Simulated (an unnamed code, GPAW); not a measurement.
## Ballistic transport through benzene-1,3-dithiol between two Cu chains, from relaxation to T(E)

How well does benzene-1,3-dithiol between two Cu chains conduct once its atoms have relaxed, and how much do cheaper levels lose?

Program: GPAW 26.7.0 and the unnamed code. Level of theory: unnamed-code plane waves; relaxation of the junction with the lead ends held, in the first sound run; inputs show where later runs differ. Results are calculated unless marked as measured.

**1. The starting structure**

The cell holds 24 atoms: 12 Cu, 2 S, 4 H and 6 C. Cell: a = 18.212 Å, b = 9.410 Å, c = 30.678 Å, α = 90.0°, β = 90.0°, γ = 90.0°. Regions: left lead, 6 atoms (6 Cu); channel, 12 atoms (2 S, 4 H and 6 C); right lead, 6 atoms (6 Cu). Vacuum lies along a and b. The structure is stacked along c, and the current runs across the ab planes.

**2. Relaxation**

Transmission follows bond lengths closely, so the atoms between the held lead ends are relaxed first, from a slightly shaken start that lets symmetry break.

input.yaml

```yaml
crystal:
  lattice:
    - [18.2123054176, 0.0, 0.0]
    - [0.0, 9.4101444134, 0.0]
    - [0.0, 0.0, 30.6778005739]
  atoms:
    - { symbol: Cu, position: [0.5, 0.5, 0.0374863901] }
    - { symbol: Cu, position: [0.5, 0.5, 0.1124591703] }
    - { symbol: Cu, position: [0.5, 0.5, 0.1874319505] }
    - { symbol: Cu, position: [0.5, 0.5, 0.2624047308] }
    - { symbol: Cu, position: [0.5022250022, 0.5010937895, 0.3362402161] }
    - { symbol: Cu, position: [0.4996918251, 0.4989177703, 0.4121276452] }
    - { symbol: S, position: [0.5997806471, 0.6496618938, 0.4108693928] }
    - { symbol: H, position: [0.7521810784, 0.65309607, 0.4309970694] }
    - { symbol: C, position: [0.6479189448, 0.6501402453, 0.4621872405] }
    - { symbol: C, position: [0.7241416752, 0.6499994472, 0.4606590925] }
    - { symbol: H, position: [0.547524124, 0.6560122334, 0.4986873532] }
    - { symbol: C, position: [0.6093574427, 0.6471337505, 0.5010721903] }
    - { symbol: C, position: [0.762305251, 0.6576211799, 0.4993056623] }
    - { symbol: H, position: [0.8180991296, 0.6497156797, 0.4997634477] }
    - { symbol: C, position: [0.7267735521, 0.654867832, 0.5406659177] }
    - { symbol: C, position: [0.645378898, 0.6506509412, 0.5392168238] }
    - { symbol: H, position: [0.7559636504, 0.6519009414, 0.5695866221] }
    - { symbol: S, position: [0.6014653595, 0.6509625819, 0.590043246] }
    - { symbol: Cu, position: [0.4977853591, 0.4992484757, 0.5884608129] }
    - { symbol: Cu, position: [0.5019644039, 0.4955631285, 0.6601530398] }
    - { symbol: Cu, position: [0.5, 0.5, 0.7375952692] }
    - { symbol: Cu, position: [0.5, 0.5, 0.8125680495] }
    - { symbol: Cu, position: [0.5, 0.5, 0.8875408297] }
    - { symbol: Cu, position: [0.5, 0.5, 0.9625136099] }
kpoints:
  mp_grid: { grid: [1, 1, 3] }
hamiltonian:
  xc: pbe
scf:
  occupations: { method: fermi_dirac, width: 0.1 }
relax:
  f_tol: 0.03
  max_steps: 80
  constraints: [{ sites: [0, 1, 2, 3, 20, 21, 22, 23] }]
```

Launch:

```sh
$ dft run input.yaml --threads 4 --pin off --max-ram 8192MiB --backend cpu --events-out ev --progress --plain --runs-dir out
```

Numbers of over 12 decimals in the logs are rounded to 6 here.

What it wrote:

```text
Engine: dft, aarch64-unknown-linux-gnu
Pseudopotentials: kind: paw
Pseudopotential: Cu, paw, valence charge 19, recommended cutoff 420 eV (normal), Cu.paw
Pseudopotential: S, paw, valence charge 6, recommended cutoff 420 eV (normal), S.paw
Pseudopotential: H, paw, valence charge 1, recommended cutoff 420 eV (normal), H.paw
Pseudopotential: C, paw, valence charge 4, recommended cutoff 420 eV (normal), C.paw
Functional definition: PBE
  parameter kappa = 0.804
  parameter beta = 0.066725
  exchange = pbe_x(kappa = kappa, mu = beta*pi^2/3)
  correlation = pbe_c(beta = beta)
Crystal: 24 atoms, lattice volume = 5257.574 Å³
Basis set: ecut = 420 eV, 102825 PW (Γ), exchange–correlation on 250×128×432 points (8 copies of the dense FFT grid, shifted against one another)
Bands: 161, of which v1, the nominal top of the filled ones, is band 134 counted from 1 (133 counted from 0)
Symmetry: 1 space group operations
Space group: P1 (ITA 1), of the structure as read, at distance tolerance 1.7e-4 Å
k-points: 2 of 3 (time reversal used)
Non-local potential: Cu, projectors of the file, l = 0: 3, l = 1: 2, l = 2: 3, l = 3: 1
Non-local potential: S, projectors of the file, l = 0: 2, l = 1: 2, l = 2: 2
Non-local potential: H, projectors of the file, l = 0: 2, l = 1: 1
Non-local potential: C, projectors of the file, l = 0: 2, l = 1: 2, l = 2: 1
PAW form: soft (Blöchl's): semilocal exchange-correlation on the pseudo side does not see the compensation charge
PAW one-centre angular grid: Cu, 590 points (default); XC on 64 Gauss nodes
PAW one-centre angular grid: S, 110 points (default); XC on 64 Gauss nodes
PAW one-centre angular grid: H, 110 points (default); XC on 64 Gauss nodes
PAW one-centre angular grid: C, 110 points (default); XC on 64 Gauss nodes
Initial density: superposition of atomic densities (neutral atoms: chi_scale 0, normalization atom), corrected by the library's trained network
Initial wavefunctions: pseudopotential atomic-orbital guess
Functional: x = pbe(κ = 0.804, μ = 0.219515), c = pbe(β = 0.066725)
SCF iter   1: F=—  HF=-82850.483197 eV  |F-HF|=—  |Δ(HF+E_count)|=         —  Δρ=2.13e-3  dr2=4.50e-1  ethr=1.77e-3  ⟨swp⟩=10.5  Hψ=1540  notcnv=0  defer=13
preconditioner: auto → LDOS  [metal: Δε(μ)=0.270 eV  Ē_g=5.940 eV  σ=0.100 eV  W_gap=0.49  n_scr=416 (ndim 8)  ℏωp=6.7 eV  f_vac=0.859  D(μ)=12.77/eV (n_scr^D=16)  β→1.0]
SCF iter   2: F=—  HF=-82850.457988 eV  |F-HF|=—  |Δ(HF+E_count)|=   2.52e-2  Δρ=1.19e-3  dr2=8.87e-2  ethr=1.68e-4  ⟨swp⟩=2.0  Hψ=566  notcnv=0  defer=26
SCF iter   3: F=—  HF=-82850.480812 eV  |F-HF|=—  |Δ(HF+E_count)|=   2.28e-2  Δρ=1.09e-3  dr2=6.50e-2  ethr=3.31e-5  ⟨swp⟩=2.0  Hψ=496  notcnv=0  defer=26
SCF iter   4: F=—  HF=-82850.476832 eV  |F-HF|=—  |Δ(HF+E_count)|=   3.98e-3  Δρ=3.63e-4  dr2=1.14e-2  ethr=2.42e-5  ⟨swp⟩=2.0  Hψ=433  notcnv=0  defer=26
SCF iter   5: F=—  HF=-82850.475420 eV  |F-HF|=—  |Δ(HF+E_count)|=   1.41e-3  Δρ=1.62e-4  dr2=1.90e-3  ethr=4.26e-6  ⟨swp⟩=2.0  Hψ=391  notcnv=0  defer=26
SCF iter   6: F=—  HF=-82850.475715 eV  |F-HF|=—  |Δ(HF+E_count)|=   2.96e-4  Δρ=6.41e-5  dr2=2.69e-4  ethr=7.10e-7  ⟨swp⟩=2.0  Hψ=455  notcnv=0  defer=26
SCF iter   7: F=—  HF=-82850.476137 eV  |F-HF|=—  |Δ(HF+E_count)|=   4.22e-4  Δρ=5.78e-5  dr2=1.52e-4  ethr=1.01e-7  ⟨swp⟩=2.0  Hψ=512  notcnv=0  defer=26
SCF iter   8: F=—  HF=-82850.476198 eV  |F-HF|=—  |Δ(HF+E_count)|=   6.09e-5  Δρ=2.66e-5  dr2=3.93e-5  ethr=5.67e-8  ⟨swp⟩=2.0  Hψ=341  notcnv=0  defer=26
SCF iter   9: F=-82850.476277 eV  HF=-82850.476238 eV  |F-HF|=3.84e-5  |Δ(HF+E_count)|=   4.04e-5  Δρ=1.35e-5  dr2=1.01e-5  ethr=8.40e-9  ⟨swp⟩=4.0  Hψ=929  notcnv=0
SCF 1 converged in 9 iterations: F = -82850.476277 eV  dr2 = 1.01e-5
  greatest PAW one-centre occupation: 1.000 electrons in one spin orbital (limit 2), on the Cu atom at site 18 (counted from 0), in its partial waves of l = 0
relax step   1: F+E_penalty+E_count = -82850.47627676 eV  Δ(F+E_penalty+E_count) = +0.000e0 eV  max|allowed force component| = 3.786e0 eV/Å  Δτ_max = 0.0000 Å  (9 SCF iters, dr2 threshold 2.25e-5 eV, accepted)
Initial density: handed on by an earlier stage of this run
Initial wavefunctions: those handed on with the density
iter 1 solved again at ethr=7.12e-4 eV; its pass at ethr=3.10e-3 eV (dr2=1.91e0 eV) is discarded
SCF iter   1: F=—  HF=-82851.677759 eV  |F-HF|=—  |Δ(HF+E_count)|=         —  Δρ=7.00e-3  dr2=1.91e0  ethr=7.12e-4  ⟨swp⟩=1.0  Hψ=1370  notcnv=0  defer=24
preconditioner: auto → LDOS  [insulator: Δε(μ)=0.339 eV  Ē_g=5.922 eV  σ=0.100 eV  W_gap=0.61  n_scr=416 (ndim 8)  ℏωp=6.7 eV  f_vac=0.863  D(μ)=10.17/eV (n_scr^D=14)  ε∞_Penn≈2.3  β→1.0]
SCF iter   2: F=—  HF=-82851.495180 eV  |F-HF|=—  |Δ(HF+E_count)|=   1.83e-1  Δρ=3.09e-3  dr2=6.84e-1  ethr=7.12e-4  ⟨swp⟩=4.0  Hψ=683  notcnv=0  defer=24
SCF iter   3: F=—  HF=-82851.378147 eV  |F-HF|=—  |Δ(HF+E_count)|=   1.17e-1  Δρ=2.65e-3  dr2=3.22e-1  ethr=2.55e-4  ⟨swp⟩=3.0  Hψ=758  notcnv=0  defer=25
SCF iter   4: F=—  HF=-82851.328359 eV  |F-HF|=—  |Δ(HF+E_count)|=   4.98e-2  Δρ=5.02e-4  dr2=2.16e-2  ethr=1.20e-4  ⟨swp⟩=2.0  Hψ=422  notcnv=0  defer=25
SCF iter   5: F=—  HF=-82851.328578 eV  |F-HF|=—  |Δ(HF+E_count)|=   2.19e-4  Δρ=3.44e-4  dr2=5.04e-3  ethr=8.05e-6  ⟨swp⟩=3.0  Hψ=498  notcnv=0  defer=25
SCF iter   6: F=—  HF=-82851.329124 eV  |F-HF|=—  |Δ(HF+E_count)|=   5.46e-4  Δρ=1.06e-4  dr2=7.27e-4  ethr=1.88e-6  ⟨swp⟩=2.0  Hψ=435  notcnv=0  defer=25
SCF iter   7: F=—  HF=-82851.330448 eV  |F-HF|=—  |Δ(HF+E_count)|=   1.32e-3  Δρ=5.80e-5  dr2=1.81e-4  ethr=2.71e-7  ⟨swp⟩=2.0  Hψ=461  notcnv=0  defer=25
SCF iter   8: F=—  HF=-82851.330686 eV  |F-HF|=—  |Δ(HF+E_count)|=   2.38e-4  Δρ=3.34e-5  dr2=6.22e-5  ethr=6.76e-8  ⟨swp⟩=2.0  Hψ=404  notcnv=0  defer=25
SCF iter   9: F=-82851.330793 eV  HF=-82851.330736 eV  |F-HF|=5.74e-5  |Δ(HF+E_count)|=   5.00e-5  Δρ=1.80e-5  dr2=1.72e-5  ethr=2.32e-8  ⟨swp⟩=4.0  Hψ=848  notcnv=0
SCF 2 converged in 9 iterations: F = -82851.330793 eV  dr2 = 1.72e-5
  greatest PAW one-centre occupation: 1.000 electrons in one spin orbital (limit 2), on the Cu atom at site 5 (counted from 0), in its partial waves of l = 0
relax step   2: F+E_penalty+E_count = -82851.33079328 eV  Δ(F+E_penalty+E_count) = -8.545e-1 eV  max|allowed force component| = 1.533e0 eV/Å  Δτ_max = 0.1856 Å  (9 SCF iters, dr2 threshold 1.00e-4 eV, accepted)
SCF iter   1: F=—  HF=-82851.748515 eV  |F-HF|=—  |Δ(HF+E_count)|=         —  Δρ=4.38e-3  dr2=8.55e-1  ethr=2.98e-3  ⟨swp⟩=4.0  Hψ=714  notcnv=0  defer=25
[...]
relax step  27: F+E_penalty+E_count = -82853.47692225 eV  Δ(F+E_penalty+E_count) = -1.517e-2 eV  max|allowed force component| = 7.268e-2 eV/Å  Δτ_max = 0.1986 Å  (13 SCF iters, dr2 threshold 1.19e-6 eV, accepted)
relax step  28: F+E_penalty+E_count = -82853.48847164 eV  Δ(F+E_penalty+E_count) = -1.155e-2 eV  max|allowed force component| = 8.093e-2 eV/Å  Δτ_max = 0.1955 Å  (12 SCF iters, dr2 threshold 1.38e-6 eV, accepted)
relax step  29: F+E_penalty+E_count = -82853.49666254 eV  Δ(F+E_penalty+E_count) = -8.191e-3 eV  max|allowed force component| = 1.277e-1 eV/Å  Δτ_max = 0.1969 Å  (11 SCF iters, dr2 threshold 6.55e-6 eV, accepted)
relax step  30: F+E_penalty+E_count = -82853.50157536 eV  Δ(F+E_penalty+E_count) = -4.913e-3 eV  max|allowed force component| = 1.553e-1 eV/Å  Δτ_max = 0.1628 Å  (9 SCF iters, dr2 threshold 1.63e-5 eV, accepted)
relax step  31: F+E_penalty+E_count = -82853.50552033 eV  Δ(F+E_penalty+E_count) = -3.945e-3 eV  max|allowed force component| = 1.572e-1 eV/Å  Δτ_max = 0.1047 Å  (7 SCF iters, dr2 threshold 2.41e-5 eV, accepted)
relax step  32: F+E_penalty+E_count = -82853.51009114 eV  Δ(F+E_penalty+E_count) = -4.571e-3 eV  max|allowed force component| = 1.416e-1 eV/Å  Δτ_max = 0.1422 Å  (7 SCF iters, dr2 threshold 2.47e-5 eV, accepted)
relax step  33: F+E_penalty+E_count = -82853.51282508 eV  Δ(F+E_penalty+E_count) = -2.734e-3 eV  max|allowed force component| = 1.536e-1 eV/Å  Δτ_max = 0.0763 Å  (6 SCF iters, dr2 threshold 1.63e-5 eV, accepted)
relax step  34: F+E_penalty+E_count = -82853.51578223 eV  Δ(F+E_penalty+E_count) = -2.957e-3 eV  max|allowed force component| = 1.298e-1 eV/Å  Δτ_max = 0.0437 Å  (6 SCF iters, dr2 threshold 1.91e-5 eV, accepted)
relax step  35: F+E_penalty+E_count = -82853.51862404 eV  Δ(F+E_penalty+E_count) = -2.842e-3 eV  max|allowed force component| = 6.990e-2 eV/Å  Δτ_max = 0.0764 Å  (7 SCF iters, dr2 threshold 1.20e-5 eV, accepted)
relax step  36: F+E_penalty+E_count = -82853.51998560 eV  Δ(F+E_penalty+E_count) = -1.362e-3 eV  max|allowed force component| = 3.430e-2 eV/Å  Δτ_max = 0.0640 Å  (8 SCF iters, dr2 threshold 1.42e-6 eV, accepted)
relax step  37: F+E_penalty+E_count = -82853.52132101 eV  Δ(F+E_penalty+E_count) = -1.335e-3 eV  max|allowed force component| = 2.469e-2 eV/Å  Δτ_max = 0.0963 Å  (10 SCF iters, accepted)
relax step  38: F+E_penalty+E_count = -82853.52186066 eV  Δ(F+E_penalty+E_count) = -5.396e-4 eV  max|allowed force component| = 8.534e-2 eV/Å  Δτ_max = 0.1948 Å  (12 SCF iters, accepted)
relax step  39: F+E_penalty+E_count = -82853.52259112 eV  Δ(F+E_penalty+E_count) = -7.305e-4 eV  max|allowed force component| = 2.237e-2 eV/Å  Δτ_max = 0.0420 Å  (7 SCF iters, dr2 threshold 3.78e-6 eV, accepted)
iter 1 solved again at ethr=3.13e-10 eV; its pass at ethr=3.10e-3 eV (dr2=8.39e-7 eV) is discarded
SCF iter   1: F=—  HF=-82853.522662 eV  |F-HF|=—  |Δ(HF+E_count)|=         —  Δρ=4.62e-6  dr2=8.39e-7  ethr=3.13e-10  ⟨swp⟩=1.0  Hψ=760  notcnv=0  defer=23
preconditioner: auto → LDOS  [insulator: Δε(μ)=0.311 eV  Ē_g=6.068 eV  σ=0.100 eV  W_gap=0.58  n_scr=416 (ndim 8)  ℏωp=6.7 eV  f_vac=0.866  D(μ)=10.30/eV (n_scr^D=14)  ε∞_Penn≈2.2  β→1.0]
SCF iter   2: F=—  HF=-82853.522590 eV  |F-HF|=—  |Δ(HF+E_count)|=   7.19e-5  Δρ=7.39e-6  dr2=1.78e-6  ethr=3.13e-10  ⟨swp⟩=2.0  Hψ=571  notcnv=0  defer=23
SCF iter   3: F=—  HF=-82853.522591 eV  |F-HF|=—  |Δ(HF+E_count)|=   6.02e-7  Δρ=3.18e-6  dr2=3.43e-7  ethr=3.13e-10  ⟨swp⟩=2.0  Hψ=569  notcnv=0  defer=23
SCF iter   4: F=-82853.522592 eV  HF=-82853.522591 eV  |F-HF|=3.48e-7  |Δ(HF+E_count)|=   6.32e-7  Δρ=1.33e-6  dr2=7.35e-8  ethr=3.73e-11  ⟨swp⟩=3.0  Hψ=1059  notcnv=0
SCF 40 converged in 4 iterations: F = -82853.522592 eV  dr2 = 7.35e-8
relax step  40: F+E_penalty+E_count = -82853.52259165 eV  Δ(F+E_penalty+E_count) = -5.298e-7 eV  max|allowed force component| = 2.238e-2 eV/Å  Δτ_max = 0.0000 Å  (4 SCF iters, accepted)
SCF converged after 4 iterations
Free energy (F): -82853.522592 eV
Harris-Foulkes:  -82853.522591 eV  (|F-HF|=3.48e-7)
Internal energy: -82853.137506 eV  (E = F + TS)
E sigma→0 (E₀):  -82853.330049 eV
Entropy (-TS):   -0.385086 eV (-16.045 meV/atom)
Fermi energy:    -4.047506 eV
--- Per-component energies (eV) ---
  E_band       = -9161.299372
  E_kinetic    = 4405.884652
  E_local      = -161212.565498  (includes V_loc(G=0)·N_el)
  E_nonlocal   = 5024.776774
  E_hartree    = 75101.641985
  E_xc         = -1549.450208
  E_vxc        = -1903.770895  (∫ρ·V_xc dr)
  E_paw        = -21862.864907  (= ΣΔE_a)
  E_vpaw       = -5678.946317  (= ΣTr[D̂ρ^β])
  E_aug_tail   = -0.002059  (compensation charges beyond the density's cutoff)
  E_ewald      = 17239.441755
  E_smearing   = -0.385086  (= −TS)
  E_closure    = 0.000000  (closes the sum)
  Σ components = -82853.522592   (vs F -82853.522592, Δ=0.00e0)
--- Forces (eV/Å), atoms counted from 1 ---
  atom   1  Cu     0.00321789     0.00208214    -0.04798755
  atom   2  Cu     0.00440094     0.00195930     0.04656744
  atom   3  Cu    -0.01122430     0.01871162    -0.11871024
  atom   4  Cu     0.00909551    -0.00919345     0.43687715
  atom   5  Cu    -0.02040581    -0.01317429     0.01091881
  atom   6  Cu     0.01428164     0.02234991     0.00838632
  atom   7  S      0.02050215    -0.02238445     0.00251705
  atom   8  H     -0.00361009    -0.00023738     0.00649253
  atom   9  C     -0.01494979     0.01148334    -0.01562741
  atom  10  C      0.00433799    -0.00727069     0.00884415
  atom  11  H      0.00306274    -0.00100544     0.00084413
  atom  12  C      0.00512877    -0.00782412    -0.00060310
  atom  13  C     -0.00322630     0.01123361    -0.00455952
  atom  14  H     -0.00365740    -0.00109754     0.00036282
  atom  15  C      0.00213282    -0.01284635    -0.00621713
  atom  16  C     -0.00768428     0.01500592     0.00388708
  atom  17  H     -0.00345791     0.00364487    -0.00781214
  atom  18  S      0.00499425    -0.00115677    -0.01255315
  atom  19  Cu     0.00210897    -0.00022994    -0.00004321
  atom  20  Cu     0.00402950    -0.00080805    -0.00265605
  atom  21  Cu    -0.03764347    -0.08349164    -0.31797501
  atom  22  Cu     0.04530958     0.12522730    -0.01103682
  atom  23  Cu    -0.00924220    -0.02952790    -0.00594116
  atom  24  Cu    -0.00751832    -0.02145792     0.02603459
  max |Σ_I F_I| component: 1.72e-5 eV/Å
--- Relaxed structure (40 steps of the walk, 40 accepted, 0 SCFs on fresh bases) ---
  F+E_penalty+E_count = -82853.52259165 eV   max|allowed force component| = 2.238e-2 eV/Å
  atoms:
    - { symbol: Cu, position: [0.500000, 0.500000, 0.0374863901] }
    - { symbol: Cu, position: [0.500000, 0.500000, 0.112459] }
    - { symbol: Cu, position: [0.500000, 0.500000, 0.187432] }
    - { symbol: Cu, position: [0.500000, 0.500000, 0.2624047308] }
    - { symbol: Cu, position: [0.534508, 0.625964, 0.327046] }
    - { symbol: Cu, position: [0.447590, 0.444200, 0.332911] }
    - { symbol: S, position: [0.465021, 0.602969, 0.385852] }
    - { symbol: H, position: [0.613068, 0.486087, 0.408429] }
    - { symbol: C, position: [0.507594, 0.544450, 0.435803] }
    - { symbol: C, position: [0.580197, 0.495510, 0.437968] }
    - { symbol: H, position: [0.409485, 0.597103, 0.472136] }
    - { symbol: C, position: [0.465672, 0.557595, 0.473905] }
    - { symbol: C, position: [0.609751, 0.460043, 0.478562] }
    - { symbol: H, position: [0.666277, 0.422208, 0.480452] }
    - { symbol: C, position: [0.568537, 0.472294, 0.516674] }
    - { symbol: C, position: [0.495564, 0.521253, 0.514983] }
    - { symbol: H, position: [0.592470, 0.443697, 0.548036] }
    - { symbol: S, position: [0.436825, 0.536877, 0.560568] }
    - { symbol: Cu, position: [0.488799, 0.536300, 0.622836] }
    - { symbol: Cu, position: [0.527022, 0.659880, 0.683719] }
    - { symbol: Cu, position: [0.500000, 0.500000, 0.737595] }
    - { symbol: Cu, position: [0.500000, 0.500000, 0.812568] }
    - { symbol: Cu, position: [0.500000, 0.500000, 0.887541] }
    - { symbol: Cu, position: [0.500000, 0.500000, 0.962514] }
```

The job ended after 63 min (4 threads of Arm Neoverse N1, shared host; peak memory 5.4 GiB).

The steps of the relaxation (22 of 40):

```tsv
step	energy less that of the first step (eV)	largest force component (eV/Å)
1	0.0000	3.7856
3	-1.1291	0.7320
5	-1.4792	0.2401
7	-1.7343	0.1826
8	-1.8317	0.1586
10	-2.0559	0.3351
12	-2.2615	0.2590
14	-2.4519	0.1592
16	-2.6053	0.1958
18	-2.7324	0.1136
20	-2.8213	0.1347
21	-2.8583	0.0868
23	-2.9197	0.1381
25	-2.9668	0.1319
27	-3.0006	0.0727
29	-3.0204	0.1277
31	-3.0292	0.1572
33	-3.0365	0.1536
34	-3.0395	0.1298
36	-3.0437	0.0343
38	-3.0456	0.0853
40	-3.0463	0.0224
```

The atoms that moved most (Å):

```tsv
atom	dx	dy	dz	length
H17	-2.978	-1.959	-0.661	3.625
H14	-2.765	-2.141	-0.592	3.547
C15	-2.882	-1.718	-0.736	3.435
C13	-2.778	-1.859	-0.636	3.403
S18	-2.998	-1.074	-0.904	3.311
C16	-2.728	-1.218	-0.743	3.079
C10	-2.622	-1.454	-0.696	3.077
H8	-2.534	-1.572	-0.692	3.061
```

This step gave:

* free energy: -82853.5226 eV
* smearing term TS: 0.3851 eV
* symmetry operations: 1

The relaxation lowered the energy of the cell by 3.05 eV.

(Part 1 of 3 ends here.)

[Logs are printed without paths, hosts, clocks, repeated set-up lines and the standing remarks that a program may print on its own settings, such as how far it seeks lower states.]

[Hosts, paths, dates, database ids (printed as entryN), source tags and the programs' standing remarks are cut or masked in the printed files.]
